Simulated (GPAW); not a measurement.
# Calculated records

```json
{"subject": "Core-hole calculation of the Ti K edge in rock-salt (TiN)₁₋ₓ(TiC)ₓ at x = 1", "lattice_ang": [[0.0, 4.328, 4.328], [4.328, 0.0, 4.328], [4.328, 4.328, 0.0]], "atoms": [["Ti", 0.0, 0.0, 0.0], ["C", 0.75, 0.25, 0.25], ["Ti", 0.0, 0.0, 0.5], ["C", 0.75, 0.25, 0.75], ["Ti", 0.0, 0.5, 0.0], ["C", 0.75, 0.75, 0.25], ["Ti", 0.0, 0.5, 0.5], ["C", 0.75, 0.75, 0.75], ["Ti", 0.5, 0.0, 0.0], ["C", 0.25, 0.25, 0.25], ["Ti", 0.5, 0.0, 0.5], ["C", 0.25, 0.25, 0.75], ["Ti", 0.5, 0.5, 0.0], ["C", 0.25, 0.75, 0.25], ["Ti", 0.5, 0.5, 0.5], ["C", 0.25, 0.75, 0.75]], "method": "X-ray absorption from dipole matrix elements to empty bands, plane-wave PAW PBE (and 1 further level or step)", "program": "GPAW 26.7.0", "settings_of_one_run": "absorber element Ti, edge K, core hole XCH, cutoff 500 eV, 5×5×5 k-mesh, smearing width 0.1 eV, charge keyword -1 e, hole distance 6.121 Å, k mesh spectrum 6×6×6, empty bands 125, core width tabulated 0.94 eV", "cost": "3 runs, 3.8 min in all on 4 MPI ranks of Arm Neoverse V1, shared host (the runs of this entry)", "notes": "The holes are only 6.1 Å apart, so the shape is probably not converged with cell size; no larger cell was run here.", "results": {"absorber_and_edge": "Ti K, atom 1 of the ground-state input (counted from 1)", "surroundings": "6 C at 2.16 Å (octahedral)", "highest_intensity_below_24_ev": "17.7 eV above the zero, height 2.36", "photon_energy_of_the_zero_with_the_added_terms": "4960.6 eV (raw 4983.4 eV; uncertain by a few eV)"}}
```

[Logs are printed without paths, hosts, clocks, repeated set-up lines and the standing remarks that a program may print on its own settings, such as how far it seeks lower states.]

[Hosts, paths, dates, database ids (printed as entryN), source tags and the programs' standing remarks are cut or masked in the printed files.]

[Lists of maxima count a maximum above −3 eV only where it reaches 4 % of the highest in the window and stands out from its surroundings by 2 % of it (1.5 % where it reaches 55 %); shoulders and weaker maxima are passed over, and of the rest the first, up to two pre-edge ones and the few strongest are named.]
